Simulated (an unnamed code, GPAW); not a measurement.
# Screening of a field by 1T-HfS2 under arsenene, AB, part 2 of 3

Wanted: the out-of-plane polarisability of 1T-HfS2 under arsenene, AB.

GPAW 26.7.0 and the unnamed code; unnamed-code plane waves; layer without images along its normal, relaxation of atoms and in-plane cell, with D3(BJ) dispersion; PAW set soft_1 (the session's first sound run).

So far. Step 2 (Relaxation): The relaxation lowered the energy of the cell by 0.273 eV.

## Step 3: Plane waves, PBE

With the geometry fixed, the planar mean of the potential gives the vacuum level on each side.

This step: GPAW, PAW setups; slab in vacuum (GPAW 26.7.0).

The cell differs from the one that the last finished run ended in (c 39.024 → 21.372 Å).

run.py

```python
import json
import numpy as np
from ase import Atoms
from gpaw import GPAW, PW

slab = Atoms(
    ['S', 'Hf', 'S', 'As', 'As'],
    positions=[
        [1.79872, 1.03849, 7.00000],
        [-0.00000, -0.00000, 8.46158],
        [0.00000, 2.07698, 9.92994],
        [-0.00000, -0.00000, 12.98164],
        [1.79872, 1.03849, 14.37155]],
    cell=[[3.59743, 0.0, -0.0], [-1.79872, 3.11547, -0.0], [-0.0, -0.0, 21.3716]],
    pbc=[True, True, False])

slab.calc = GPAW(mode=PW(400), xc='PBE', kpts={'size': (9, 9, 1), 'gamma': True},
                 occupations={'name': 'fermi-dirac', 'width': 0.05}, nbands='160%',
                 convergence={'density': 1e-05}, maxiter=200,
                 poissonsolver={'dipolelayer': 'xy'},
                 symmetry={'tolerance': 1e-3}, txt='slab.txt')
result = {}
energy = slab.get_potential_energy()
fermi = slab.calc.get_fermi_level()
v = slab.calc.get_electrostatic_potential().mean((0, 1)) - fermi
n = slab.calc.get_pseudo_density().mean((0, 1))
L = slab.cell[2, 2]
z = np.arange(len(v)) * L / len(v)
low, high = slab.positions[:, 2].min(), slab.positions[:, 2].max()
below, above = np.interp([low - 4.8, high + 4.8], z, v)
slopes = [np.interp(x, z, np.gradient(v, z)) for x in (low - 4.8, high + 4.8)]
eps = np.array([[slab.calc.get_eigenvalues(k, s) for k in range(len(slab.calc.get_ibz_k_points()))]
                for s in range(slab.calc.get_number_of_spins())]) - fermi
top, bottom = eps[eps < 0].max(), eps[eps > 0].min()
dipole = slab.get_dipole_moment()[2]
print(f'energy {energy:.4f} eV, Fermi level {fermi:.4f} eV, dipole {dipole:.5f} e A')
print(f'potential 4.8 A off the faces, from the Fermi level: lower {below:.4f} eV, upper {above:.4f} eV')
print(f'slope of the potential there: lower {slopes[0]:.5f}, upper {slopes[1]:.5f} eV/A')
print(f'nearest levels on the mesh: {top:.4f} and {bottom:.4f} eV')
print('magnetic moment', round(slab.get_magnetic_moment(), 3))
result.update(energy=energy, fermi=fermi, dipole=dipole, below=below, above=above, slopes=slopes, edges=[top, bottom],
              z=z.tolist(), v=v.tolist(), n=n.tolist(), positions=slab.positions.tolist(),
              forces=slab.get_forces(apply_constraint=False).tolist(), moments=slab.get_magnetic_moments().tolist())
json.dump(result, open('result.json', 'w'))
```

The run is started by

```bash
$ OMP_NUM_THREADS=1 OPENBLAS_NUM_THREADS=1 python run.py
```

What it wrote:

```text
energy -29.6672 eV, Fermi level -0.0321 eV, dipole 0.00065 e A
potential 4.8 A off the faces, from the Fermi level: lower 5.3123 eV, upper 5.2986 eV
slope of the potential there: lower -0.00005, upper 0.00030 eV/A
nearest levels on the mesh: -0.1055 and 0.1395 eV
magnetic moment 0.0
```

This step gave:

| Item | Value |
| --- | --- |
| dipole along the normal | 6.51e-4 e·Å |
| levels nearest the Fermi level on the mesh | -0.1055, 0.1395 eV from the Fermi level |
| upper work function | 5.299 eV |
| lower work function | 5.312 eV |

The electrostatic potential energy of an electron (without an applied field's), less the Fermi level, planar mean oscillates, so the rows of the table below give means over windows of 1 Å about each position, cut where the curve ends. Its maxima inside the range that stand out by 2 % of the span (Å: eV): 7.6: -6.79, 9.3: -6.68, 11.3: 4.38, 13.7: -6.17. Its minima: 7.1: -14.5, 8.4: -18.3, 9.9: -14.5, 13.0: -13.8, 14.3: -13.8.

Electrostatic potential energy of an electron (without an applied field's), less the Fermi level, planar mean against z; means over each step:

```
z (Å)  electrostatic potential energy of an electron (without an applied field's), less the Fermi level, planar mean (eV)
    0                                                                                                                5.31
    1                                                                                                                5.31
    2                                                                                                                5.31
    3                                                                                                                5.31
    4                                                                                                                5.31
    5                                                                                                                5.21
    6                                                                                                                2.79
    7                                                                                                               -10.2
    8                                                                                                               -11.9
    9                                                                                                               -11.1
   10                                                                                                               -9.81
   11                                                                                                                3.02
   12                                                                                                                1.55
   13                                                                                                               -10.6
   14                                                                                                               -9.74
   15                                                                                                               -2.95
   16                                                                                                                4.65
   17                                                                                                                5.25
   18                                                                                                                5.30
   19                                                                                                                5.30
   20                                                                                                                5.30
   21                                                                                                                5.30
```

The pseudo valence density, planar mean by z:

z (Å), pseudo valence density, planar mean (e/Å³) and a bar from the least value:
```
     0.00      0.000 
     0.64      0.000 
     1.07      0.000 
     1.71      0.000 
     2.35      0.000 
     2.78      0.000 
     3.42      0.000 
     4.06      0.000 
     4.49      0.001 
     5.13      0.006 
     5.77      0.047 ##
     6.20      0.160 #####
     6.84      0.337 ###########
     7.48      0.421 ##############
     7.91      0.488 ################
     8.55      0.921 ##############################
     9.19      0.423 ##############
     9.62      0.416 ##############
    10.26      0.341 ###########
    10.90      0.108 ####
    11.54      0.047 ##
    11.97      0.104 ###
    12.61      0.251 ########
    13.25      0.287 #########
    13.68      0.390 #############
    14.32      0.171 ######
    14.96      0.233 ########
    15.39      0.100 ###
    16.03      0.018 #
    16.67      0.003 
    17.10      0.001 
    17.74      0.000 
    18.38      0.000 
    18.81      0.000 
    19.45      0.000 
    20.09      0.000 
    20.52      0.000 
    21.16      0.000
```

Force by atom:

```
atom  x (eV/Å)  y (eV/Å)  z (eV/Å)   size
  S1     0.000     0.000    -0.116  0.116
 Hf2     0.000     0.000    -0.063  0.063
  S3     0.000     0.000     0.014  0.014
 As4     0.000     0.000     0.019  0.019
 As5     0.000     0.000     0.146  0.146
```

The potential is flat to 3.0e-4 eV/Å where it is read, so the vacuum is wide enough. The geometry is the other program's minimum (found with a dispersion term); here the largest force on a free atom is 0.15 eV/Å.

## Step 4: In a field

A uniform field along the normal polarises the slab; the atoms stay fixed, so this is the electronic response alone.

Edit run.py of step 3 so:

```diff
@@ -4,2 +4,3 @@
 from gpaw import GPAW, PW
+from gpaw.external import ConstantElectricField
 
@@ -20,2 +21,3 @@
                  poissonsolver={'dipolelayer': 'xy'},
+                 external=ConstantElectricField(-0.2, [0, 0, 1]),
                  symmetry={'tolerance': 1e-3}, txt='slab.txt')
```

What it wrote:

```text
energy -29.6793 eV, Fermi level -0.0559 eV, dipole -0.11265 e A
potential 4.8 A off the faces, from the Fermi level: lower 4.4368 eV, upper 6.2554 eV
slope of the potential there: lower -0.00004, upper 0.00048 eV/A
nearest levels on the mesh: -0.1506 and 0.1845 eV
magnetic moment 0.0
```

Numbers from this step:

```
dipole along the normal                                         : -0.1126 e·Å
levels nearest the Fermi level on the mesh                      : -0.1506, 0.1845 eV from the Fermi level
potential below the slab, the applied field's own ramp left out : 4.437 eV from the Fermi level
potential above the slab, the applied field's own ramp left out : 6.255 eV from the Fermi level
```

The electrostatic potential energy of an electron (without an applied field's), less the Fermi level, planar mean oscillates, so the rows of the table below give means over windows of 2.14 Å about each position, cut where the curve ends. Its maxima inside the range that stand out by 2 % of the span (Å: eV): 7.6: -7.36, 9.3: -6.92, 11.4: 4.51, 13.7: -5.61, 20.4: 6.26. Its minima: 7.1: -15.2, 8.4: -18.7, 9.9: -14.7, 13.0: -13.3, 14.3: -13.1.

Electrostatic potential energy of an electron (without an applied field's), less the Fermi level, planar mean against z; means over each step:

```
z (Å)  electrostatic potential energy of an electron (without an applied field's), less the Fermi level, planar mean (eV)
 1.07                                                                                                                4.52
 3.21                                                                                                                4.44
 5.35                                                                                                                3.50
 7.49                                                                                                               -11.5
 9.63                                                                                                               -9.40
11.77                                                                                                               0.910
13.91                                                                                                               -9.16
16.05                                                                                                                4.88
18.19                                                                                                                6.25
20.33                                                                                                                6.21
```

Force by atom:

```
atom  x (eV/Å)  y (eV/Å)  z (eV/Å)   size
  S1     0.000     0.000    -0.080  0.080
 Hf2     0.000     0.000    -0.122  0.122
  S3     0.000     0.000     0.037  0.037
 As4     0.000     0.000     0.032  0.032
 As5     0.000     0.000     0.133  0.133
```

The dipole is now -0.113 e Å, against 6.5e-4 in the run without a field.

## Step 5: Field on

Edit run.py of step 4 so:

```diff
@@ -21,3 +21,3 @@
                  poissonsolver={'dipolelayer': 'xy'},
-                 external=ConstantElectricField(-0.2, [0, 0, 1]),
+                 external=ConstantElectricField(-0.1, [0, 0, 1]),
                  symmetry={'tolerance': 1e-3}, txt='slab.txt')
```

What it wrote:

```text
energy -29.6705 eV, Fermi level -0.0436 eV, dipole -0.05610 e A
potential 4.8 A off the faces, from the Fermi level: lower 4.8722 eV, upper 5.7779 eV
slope of the potential there: lower -0.00004, upper 0.00038 eV/A
nearest levels on the mesh: -0.1261 and 0.1604 eV
magnetic moment 0.0
```

Numbers from this step:

* dipole along the normal: -0.05610 e·Å
* levels nearest the Fermi level on the mesh: -0.1261, 0.1604 eV from the Fermi level
* potential below the slab, the applied field's own ramp left out: 4.872 eV from the Fermi level
* potential above the slab, the applied field's own ramp left out: 5.778 eV from the Fermi level

The electrostatic potential energy of an electron (without an applied field's), less the Fermi level, planar mean by z:

z (Å), electrostatic potential energy of an electron (without an applied field's), less the Fermi level, planar mean (eV) and a bar from the least value:
```
      0.0        5.3 #############################
      0.5        4.9 #############################
      1.0        4.9 #############################
      1.5        4.9 #############################
      2.0        4.9 #############################
      2.5        4.9 #############################
      3.0        4.9 #############################
      3.5        4.9 #############################
      4.0        4.9 #############################
      4.5        4.9 #############################
      5.0        4.8 #############################
      5.5        4.5 ############################
      6.0        3.2 ###########################
      6.5       -3.0 ###################
      7.0      -14.7 #####
      7.5       -7.7 #############
      8.0      -11.4 #########
      8.5      -18.3 
      9.0       -9.8 ###########
      9.5       -8.2 #############
     10.0      -13.8 ######
     10.5       -1.3 #####################
     11.0        3.8 ############################
     11.5        4.4 ############################
     12.0        2.5 ##########################
     12.5       -4.6 #################
     13.0      -13.5 ######
     13.5       -7.0 ##############
     14.0       -9.0 ############
     14.5      -12.2 ########
     15.0       -1.4 #####################
     15.5        3.9 ############################
     16.0        5.3 #############################
     16.5        5.6 ##############################
     17.0        5.7 ##############################
     17.5        5.8 ##############################
     18.0        5.8 ##############################
     18.5        5.8 ##############################
     19.0        5.8 ##############################
     19.5        5.8 ##############################
     20.0        5.8 ##############################
     20.5        5.8 ##############################
     21.0        5.7 ##############################
```

Force by atom:

```
atom  x (eV/Å)  y (eV/Å)  z (eV/Å)   size
  S1     0.000     0.000    -0.097  0.097
 Hf2     0.000     0.000    -0.092  0.092
  S3     0.000     0.000     0.024  0.024
 As4     0.000     0.000     0.027  0.027
 As5     0.000     0.000     0.139  0.139
```

The dipole is now -0.0561 e Å, against 6.5e-4 in the run without a field.

## Step 6: In a field

Edit run.py of step 5 so:

```diff
@@ -21,3 +21,3 @@
                  poissonsolver={'dipolelayer': 'xy'},
-                 external=ConstantElectricField(-0.1, [0, 0, 1]),
+                 external=ConstantElectricField(-0.05, [0, 0, 1]),
                  symmetry={'tolerance': 1e-3}, txt='slab.txt')
```

What it wrote:

```text
energy -29.6682 eV, Fermi level -0.0377 eV, dipole -0.02769 e A
potential 4.8 A off the faces, from the Fermi level: lower 5.0916 eV, upper 5.5386 eV
slope of the potential there: lower -0.00005, upper 0.00034 eV/A
nearest levels on the mesh: -0.1151 and 0.1494 eV
magnetic moment 0.0
```

## Step 7: In a field

Edit run.py of step 6 so:

```diff
@@ -21,3 +21,3 @@
                  poissonsolver={'dipolelayer': 'xy'},
-                 external=ConstantElectricField(-0.05, [0, 0, 1]),
+                 external=ConstantElectricField(0.05, [0, 0, 1]),
                  symmetry={'tolerance': 1e-3}, txt='slab.txt')
```

What it wrote:

```text
energy -29.6678 eV, Fermi level -0.0267 eV, dipole 0.02950 e A
potential 4.8 A off the faces, from the Fermi level: lower 5.5343 eV, upper 5.0580 eV
slope of the potential there: lower -0.00006, upper 0.00027 eV/A
nearest levels on the mesh: -0.0969 and 0.1304 eV
magnetic moment 0.0
```

The electrostatic potential energy of an electron (without an applied field's), less the Fermi level, planar mean oscillates, so the rows of the table below give means over windows of 1 Å about each position, cut where the curve ends. Its maxima inside the range that stand out by 2 % of the span (Å: eV): 7.6: -6.64, 9.3: -6.61, 11.3: 4.35, 13.7: -6.31. Its minima: 7.1: -14.4, 8.4: -18.2, 9.9: -14.5, 13.0: -13.9, 14.3: -13.9.

The electrostatic potential energy of an electron (without an applied field's), less the Fermi level, planar mean by z; means over each step:

z (Å), electrostatic potential energy of an electron (without an applied field's), less the Fermi level, planar mean (eV) and a bar from the least value:
```
        0        5.4 ##############################
        1        5.5 ##############################
        2        5.5 ##############################
        3        5.5 ##############################
        4        5.5 ##############################
        5        5.4 ##############################
        6        3.0 ##########################
        7      -10.0 ###
        8      -11.8 
        9      -11.0 #
       10       -9.8 ###
       11        3.0 ##########################
       12        1.5 #######################
       13      -10.7 ##
       14       -9.9 ###
       15       -3.2 ###############
       16        4.4 ############################
       17        5.0 #############################
       18        5.1 #############################
       19        5.1 #############################
       20        5.1 #############################
       21        5.1 #############################
```

## Step 8: Field on

Edit run.py of step 7 so:

```diff
@@ -21,3 +21,3 @@
                  poissonsolver={'dipolelayer': 'xy'},
-                 external=ConstantElectricField(0.05, [0, 0, 1]),
+                 external=ConstantElectricField(0.1, [0, 0, 1]),
                  symmetry={'tolerance': 1e-3}, txt='slab.txt')
```

What it wrote:

```text
energy -29.6697 eV, Fermi level -0.0214 eV, dipole 0.05816 e A
potential 4.8 A off the faces, from the Fermi level: lower 5.7566 eV, upper 4.8176 eV
slope of the potential there: lower -0.00007, upper 0.00024 eV/A
nearest levels on the mesh: -0.0885 and 0.1216 eV
magnetic moment 0.0
```

The dipole is now 0.0582 e Å, against 6.5e-4 in the run without a field.

(Part 2 of 3 ends here.)

[Logs are printed without paths, hosts, clocks, repeated set-up lines and the standing remarks that a program may print on its own settings, such as how far it seeks lower states.]

[Hosts, paths, dates, database ids (printed as entryN), source tags and the programs' standing remarks are cut or masked in the printed files.]
